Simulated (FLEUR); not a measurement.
## Does SrVO3 carry moments in FLEUR?

Wanted: the moments of SrVO3 and the energy gained by spin polarisation.

Method: PBEsol with U = 2.82 eV, J = 0.9 eV on V d; all-electron FLAPW, Dirac cores, scalar-relativistic bands, in FLEUR MaX-R8.1.

## (1) Set-up

The structure is cubic, space group Pm-3m (No. 221). Conventional cell: a = 3.841 Å, b = 3.841 Å, c = 3.841 Å, α = 90.00°, β = 90.00°, γ = 90.00°. Nearest to Sr lie 12 O at 2.72 Å. V has 6 O at 1.92 Å nearest. O has 2 V at 1.92 Å and 4 Sr at 2.72 Å nearest. Farther neighbours and most contacts between anions are not listed.

Coordinates:

```xyz
5
Lattice="3.8409 0.0000 0.0000 0.0000 3.8409 0.0000 0.0000 0.0000 3.8409" Properties=species:S:1:pos:R:3 pbc="T T T"
Sr    1.9204    1.9204    1.9204
V     0.0000    0.0000    0.0000
O     1.9204    0.0000    0.0000
O     0.0000    1.9204    0.0000
O     0.0000    0.0000    1.9204
```

## (2) Run 1 (ferro +)

The parallel start comes first: it shows whether parallel moments hold. A Hubbard U acts on the open shell, since semilocal functionals spread its electrons too much.

inpgen writes inp.xml from crystal.txt; cutoffs, mixing, functional, smearing and local orbitals are then set in the file. The k list default-1 (kpts.xml, not shown) is a Γ-centred 6×6×6 mesh; where the ranks do not divide the number of points, some are split in two of half the weight.

inp.xml

```
<?xml version="1.0" encoding="UTF-8" standalone="no"?>
<fleurInput fleurInputVersion="0.39">
   <comment>
      SrVO3
   </comment>
   <calculationSetup>
      <cutoffs Kmax="4.4" Gmax="13.2" GmaxXC="13.2" numbands="0"/>
      <scfLoop itmax="130" minDistance="0.0001" maxIterBroyd="6" imix="Anderson" alpha="0.05" precondParam="0.7" spinf="2.0" sdNocoIR="T"/>
      <coreElectrons ctail="T" frcor="F" kcrel="0" coretail_lmax="0"/>
      <xcFunctional name="PBEs" relativisticCorrections="F"/>
      <magnetism jspins="2"/>
      <soc l_soc="F" theta="0.0" phi="0.0" spav="F"/>
      <expertModes spex="0" secvar="F"/>
      <geometryOptimization l_f="F" forcealpha="1.0" forcemix="BFGS" epsdisp="0.00001" epsforce="0.00001"/>
      <ldaU l_linMix="F" mixParam="0.05" spinf="1.0"/>
   </calculationSetup>
   <cell>
      <bzIntegration valenceElectrons="41.0" mode="hist" fermiSmearingEnergy="0.00293995">
         <kPointListSelection listName="default-1"/>
         <xi:include xmlns:xi="http://www.w3.org/2001/XInclude" href="kpts.xml"> </xi:include>
      </bzIntegration>
      <xi:include xmlns:xi="http://www.w3.org/2001/XInclude" href="sym.xml"> </xi:include>
      <bulkLattice scale="1.0">
         <bravaisMatrix>
            <row-1>    7.2582490719761399     0.0000000000000000     0.0000000000000000</row-1>
            <row-2>    0.0000000000000000     7.2582490719761399     0.0000000000000000</row-2>
            <row-3>    0.0000000000000000     0.0000000000000000     7.2582490719761399</row-3>
         </bravaisMatrix>
      </bulkLattice>
   </cell>
   <atomSpecies>
      <species name="Strontium (Sr)" element="Sr" atomicNumber="38">
         <mtSphere radius="2.8" gridPoints="925" logIncrement="0.014"/>
         <atomicCutoffs lmax="10" lnonsphr="8"/>
         <electronConfig flipSpins="F">
            <coreConfig>(1s1/2) (2s1/2) (2p1/2) (2p3/2) (3s1/2) (3p1/2) (3p3/2) (3d3/2) (3d5/2)</coreConfig>
            <valenceConfig>(4s1/2) (4p1/2) (4p3/2) (5s1/2)</valenceConfig>
         </electronConfig>
         <energyParameters s="5" p="5" d="4" f="4"/>
         <lo type="SCLO" l="0" n="4" eDeriv="0"/>
         <lo type="SCLO" l="1" n="4" eDeriv="0"/>
      </species>
      <species name="Vanadium (2.002" element="V" atomicNumber="23">
         <mtSphere radius="2.26" gridPoints="747" logIncrement="0.016"/>
         <atomicCutoffs lmax="8" lnonsphr="6"/>
         <electronConfig flipSpins="F">
            <coreConfig>(1s1/2) (2s1/2) (2p1/2) (2p3/2)</coreConfig>
            <valenceConfig>(3s1/2) (3p1/2) (3p3/2) (4s1/2) (3d3/2) (3d5/2)</valenceConfig>
            <stateOccupation state="(3d3/2)" spinUp="0.701" spinDown="0.499"/>
            <stateOccupation state="(3d5/2)" spinUp="1.8" spinDown="0.0"/>
         </electronConfig>
         <energyParameters s="4" p="4" d="3" f="4"/>
         <ldaU l="2" U="2.82" J="0.9" l_amf="F"/>
         <lo type="SCLO" l="0" n="3" eDeriv="0"/>
         <lo type="SCLO" l="1" n="3" eDeriv="0"/>
      </species>
      <species name="Oxygen (O)" element="O" atomicNumber="8">
         <mtSphere radius="1.28" gridPoints="423" logIncrement="0.025"/>
         <atomicCutoffs lmax="6" lnonsphr="4"/>
         <electronConfig flipSpins="F">
            <coreConfig>(1s1/2)</coreConfig>
            <valenceConfig>(2s1/2) (2p1/2) (2p3/2)</valenceConfig>
            <stateOccupation state="(2p1/2)" spinUp="0.666667" spinDown="0.666667"/>
            <stateOccupation state="(2p3/2)" spinUp="1.333333" spinDown="1.333333"/>
         </electronConfig>
         <energyParameters s="2" p="2" d="3" f="4"/>
      </species>
   </atomSpecies>
   <atomGroups>
      <atomGroup species="Strontium (Sr)">
         <relPos label="                   1">1.000/2.000 1.000/2.000 1.000/2.000</relPos>
         <force calculate="T" relaxXYZ="TTT"/>
      </atomGroup>
      <atomGroup species="Vanadium (2.002">
         <relPos label="                   2">.0000000000 .0000000000 .0000000000</relPos>
         <force calculate="T" relaxXYZ="TTT"/>
      </atomGroup>
      <atomGroup species="Oxygen (O)">
         <relPos label="                   3">1.000/2.000 .0000000000 .0000000000</relPos>
         <relPos label="                   4">.0000000000 1.000/2.000 .0000000000</relPos>
         <relPos label="                   5">.0000000000 .0000000000 1.000/2.000</relPos>
         <force calculate="T" relaxXYZ="TTT"/>
      </atomGroup>
   </atomGroups>
   <output dos="F" band="F" slice="F">
      <bandDOS minEnergy="-.5*Htr" maxEnergy="0.5*Htr" sigma="0.015" storeEVData="T"/>
      <plotting iplot="0" polar="F">
         <plot TwoD="T" vec1="  1.0  0.0  0.0" vec2="  0.0  1.0  0.0" vec3="  0.0  0.0  1.0" zero="  0.0  0.0  0.0" file="plot"/>
      </plotting>
      <moessbauerParams electricFieldGradient="F" isomerShift="F" coreHyperfine="F" valenceHyperfine="F"/>
   </output>
</fleurInput>
```

crystal.txt

```
SrVO3
&input film=F cartesian=F /
3.84090000000  0.00000000000  0.00000000000
0.00000000000  3.84090000000  0.00000000000
0.00000000000  0.00000000000  3.84090000000
1.8897261246
1.0 1.0 1.0

5
38 0.50000000000  0.50000000000  0.50000000000
23 0.00000000000  0.00000000000  0.00000000000 : 2.002
8 0.50000000000  0.00000000000  0.00000000000
8 0.00000000000  0.50000000000  0.00000000000
8 0.00000000000  0.00000000000  0.50000000000

&kpt div1=6 div2=6 div3=6 gamma=T /
```

Run with:

```
$ OMP_NUM_THREADS=1 inpgen -f crystal.txt > inpgen.log  # inp.xml is then edited as shown
$ OMP_NUM_THREADS=1 mpirun -n 4 fleur_MPI > fleur.log
```

The program printed:

```text
Welcome to FLEUR        (www.flapw.de)
      MaX-Release 8.1          (www.max-centre.eu)

 ========== k-point set info ==========
 Selected k-point list: default-1
 k-point list type: mesh
 6 x 6 x 6
 Number of k points: 20

 ------------Calculation Setup---------------------------
 Number of MPI-tasks      :            4
 Number of PE/node        :            4
 Number of OMP-threads    :            1
 k-points in parallel     :            4
 pe's per k-point         :            1
 No of k-point loops      :            5
 Eigenvalue solver        :       lapack
 Number of basis functions:          590
 Approximate size of matrices (H+S) per k-point:         0.005 GB
 --------------------------------------------------------
 no density matrix found ... skipping LDA+U
 Reset of history
 Iteration:     1   Distance:      27.63266332 me/bohr^3
 Iteration:     2   Distance:      24.86729293 me/bohr^3
 Iteration:     3   Distance:      21.48501657 me/bohr^3
 Iteration:     4   Distance:      10.04987775 me/bohr^3
 Iteration:     5   Distance:      11.55258095 me/bohr^3
 Iteration:     6   Distance:       2.00621620 me/bohr^3
 Iteration:     7   Distance:       2.51034821 me/bohr^3
 Iteration:     8   Distance:       2.04481911 me/bohr^3
 Iteration:     9   Distance:       0.98922416 me/bohr^3
 Iteration:    10   Distance:       0.72400282 me/bohr^3
 Iteration:    11   Distance:       0.32298203 me/bohr^3
 Iteration:    12   Distance:       0.45964046 me/bohr^3
 Iteration:    13   Distance:       0.36679253 me/bohr^3
 Iteration:    14   Distance:       0.08533374 me/bohr^3
 Iteration:    15   Distance:       0.03272075 me/bohr^3
 Iteration:    16   Distance:       0.05085261 me/bohr^3
 Iteration:    17   Distance:       0.02066884 me/bohr^3
 Iteration:    18   Distance:       0.01640673 me/bohr^3
 Iteration:    19   Distance:       0.00814982 me/bohr^3
 Iteration:    20   Distance:       0.00486592 me/bohr^3
 Iteration:    21   Distance:       0.00279138 me/bohr^3
 Iteration:    22   Distance:       0.00164805 me/bohr^3
 Iteration:    23   Distance:       0.00149940 me/bohr^3
 Iteration:    24   Distance:       0.00091405 me/bohr^3
 Iteration:    25   Distance:       0.00023036 me/bohr^3
 Iteration:    26   Distance:       0.00010587 me/bohr^3
 Iteration:    27   Distance:       0.00005701 me/bohr^3

 ********************************************************************
 Run finished successfully
 Stop message:
   all done
 ********************************************************************

--- out.xml (last complete iteration) ---
<iteration numberForCurrentRun="   27" overallNumber="   27">
         [... left out ...]
         <bandgap value="0.0041077912" units="eV"/>
         <sumValenceSingleParticleEnergies value="-4.7567451289" units="Htr"/>
         <FermiEnergy value="0.5394751276" units="Htr"/>
         <valenceDensity>
            <mtCharges spin="1">
               <mtCharge atomType="1" total="4.1715080" s="1.0292517" p="2.9442461" d="0.1569686" f="0.0302836"/>
               <mtCharge atomType="2" total="6.2298466" s="1.1256679" p="3.1781566" d="1.8311185" f="0.0707449"/>
               <mtCharge atomType="3" total="1.9984371" s="0.6272873" p="1.3688732" d="0.0019780" f="0.0002496"/>
            </mtCharges>
            <mtCharges spin="2">
               <mtCharge atomType="1" total="4.1699782" s="1.0299015" p="2.9463217" d="0.1542593" f="0.0291940"/>
               <mtCharge atomType="2" total="5.2501469" s="1.1207974" p="3.1718661" d="0.8634999" f="0.0688684"/>
               <mtCharge atomType="3" total="2.0207626" s="0.6284619" p="1.3909868" d="0.0010774" f="0.0002023"/>
            </mtCharges>
            <spinDependentCharge spin="1" total="20.9907822" interstitial="4.5941164" mtSpheres="16.3966658"/>
            <spinDependentCharge spin="2" total="20.0092178" interstitial="4.5268048" mtSpheres="15.4824130"/>
            <totalCharge value="41.0000000000"/>
         </valenceDensity>
         [... left out ...]
         <allElectronCharges>
            <spinDependentCharge spin="1" total="42.9907822" interstitial="4.5941280" mtSpheres="38.3966542"/>
            <spinDependentCharge spin="2" total="42.0092178" interstitial="4.5268165" mtSpheres="37.4824013"/>
            <totalCharge value="84.9999999882"/>
         </allElectronCharges>
         <magneticMomentsInMTSpheres units="muBohr">
            <globalMagMoment atomType="1" vec="0.00000   0.00000   0.00153"/>
            <localMagMoment atomType="1" vec="0.00000   0.00000   0.00153"/>
            <globalMagMoment atomType="2" vec="0.00000   0.00000   0.97970"/>
            <localMagMoment atomType="2" vec="0.00000   0.00000   0.97970"/>
            <globalMagMoment atomType="3" vec="0.00000   0.00000  -0.02233"/>
            <localMagMoment atomType="3" vec="0.00000   0.00000  -0.02233"/>
         </magneticMomentsInMTSpheres>
         <moessbauerParams unitsHFF="kG" unitsIS="e/bohr^3" unitsEFG="Htr/bohr^2">
         </moessbauerParams>
         <totalEnergy value="    -4351.4743634801" units="Htr">
            <sumOfEigenvalues value="    -2511.9684117527">
               <coreElectrons value="-2507.2116666238"/>
               <valenceElectrons value="-4.7567451289"/>
            </sumOfEigenvalues>
            <densityCoulombPotentialIntegral value="-6741.3187290385"/>
            <densityEffectivePotentialIntegral value="-6967.4770960003"/>
            <chargeDenXCDenIntegral value="-172.6338818143"/>
            <FockExchangeEnergyValence value="0.0000000000"/>
            <FockExchangeEnergyCore value="0.0000000000"/>
            <atomTypeDependentContributions atomType="1">
               <electronNucleiInteractionDifferentMTs value="3828.8897431645"/>
               <MadelungTerm value="-21.3637416488"/>
            </atomTypeDependentContributions>
            <atomTypeDependentContributions atomType="2">
               <electronNucleiInteractionDifferentMTs value="1124.8480293414"/>
               <MadelungTerm value="-12.5825488488"/>
            </atomTypeDependentContributions>
            <atomTypeDependentContributions atomType="3">
               <electronNucleiInteractionDifferentMTs value="254.1217135811"/>
               <MadelungTerm value="-21.9164238925"/>
            </atomTypeDependentContributions>
            <dftUCorrection value="-0.0323990828"/>
            <tkbTimesEntropy value="0.0016695301"/>
            <freeEnergy value="-4351.4760330102"/>
            <extrapolationTo0K value="-4351.4751982452"/>
         </totalEnergy>
         <ldaUDensityMatrix>
            <densityMatrixFor spin="1" atomType="2" uIndex="1" l="2" U="2.82000000" J="0.90000000">
               (+0.35117,+0.00000) (+0.00000,+0.00000) (+0.00000,+0.00000) (+0.00000,+0.00000) (-0.07528,+0.00000)
               (+0.00000,+0.00000) (+0.42645,+0.00000) (+0.00000,+0.00000) (+0.00000,+0.00000) (+0.00000,+0.00000)
               (+0.00000,+0.00000) (+0.00000,+0.00000) (+0.27588,+0.00000) (+0.00000,+0.00000) (+0.00000,+0.00000)
               (+0.00000,+0.00000) (+0.00000,+0.00000) (+0.00000,+0.00000) (+0.42645,+0.00000) (+0.00000,+0.00000)
               (-0.07528,+0.00000) (+0.00000,+0.00000) (+0.00000,+0.00000) (+0.00000,+0.00000) (+0.35117,+0.00000)
            </densityMatrixFor>
            <densityMatrixFor spin="2" atomType="2" uIndex="1" l="2" U="2.82000000" J="0.90000000">
               (+0.18783,+0.00000) (+0.00000,+0.00000) (+0.00000,+0.00000) (+0.00000,+0.00000) (+0.07564,+0.00000)
               (+0.00000,+0.00000) (+0.11218,+0.00000) (+0.00000,+0.00000) (+0.00000,+0.00000) (+0.00000,+0.00000)
               (+0.00000,+0.00000) (+0.00000,+0.00000) (+0.26347,+0.00000) (+0.00000,+0.00000) (+0.00000,+0.00000)
               (+0.00000,+0.00000) (+0.00000,+0.00000) (+0.00000,+0.00000) (+0.11218,+0.00000) (+0.00000,+0.00000)
               (+0.07564,+0.00000) (+0.00000,+0.00000) (+0.00000,+0.00000) (+0.00000,+0.00000) (+0.18783,+0.00000)
            </densityMatrixFor>
         </ldaUDensityMatrix>
         <ldaUDensityMatrixConvergence>
            <distance spin="1" distance="0.000001"/>
            <distance spin="2" distance="0.000001"/>
         </ldaUDensityMatrixConvergence>
         <densityConvergence units="me/bohr^3">
            <chargeDensity spin="1" distance="0.0000376661"/>
            <chargeDensity spin="2" distance="0.0000279755"/>
            <overallChargeDensity distance="0.0000570091"/>
            <spinDensity distance="0.0000339512"/>
         </densityConvergence>
      </iteration>
```

Run time: 63 s. Hardware: 4 MPI ranks of Intel Xeon Platinum 8259CL at 2.50GHz (Skylake/Cascade Lake), shared host; peak memory 0.32 GiB.

Spin moment in the muffin-tin sphere by atom:

```tsv
atom	spin moment in the muffin-tin sphere (μB)
Sr1	0.002
V2	0.980
O3	-0.022
O4	-0.022
O5	-0.022
```

This step gave:

* free energy: -118409.6951 eV
* program's band gap on this mesh (in a metal only a level spacing): 0.004108 eV
* magnetization: 0.9816 μB
* final state: ferromagnetic

After 27 cycles the largest moment stands at 0.980 μB.

(Part 1 of 2 ends here.)

[Logs and program files are shortened in this print: banners, set-up blocks, solver, clock and traceback lines can be left out without a mark of their own.]

[Logs are printed without paths, hosts, clocks, repeated set-up lines and the standing remarks that a program may print on its own settings, such as how far it seeks lower states.]

[Hosts, paths, dates, database ids (printed as entryN), source tags and the programs' standing remarks are cut or masked in the printed files.]

[Where a cell is said to come from a database of computed structures, the database is the Materials Project.]
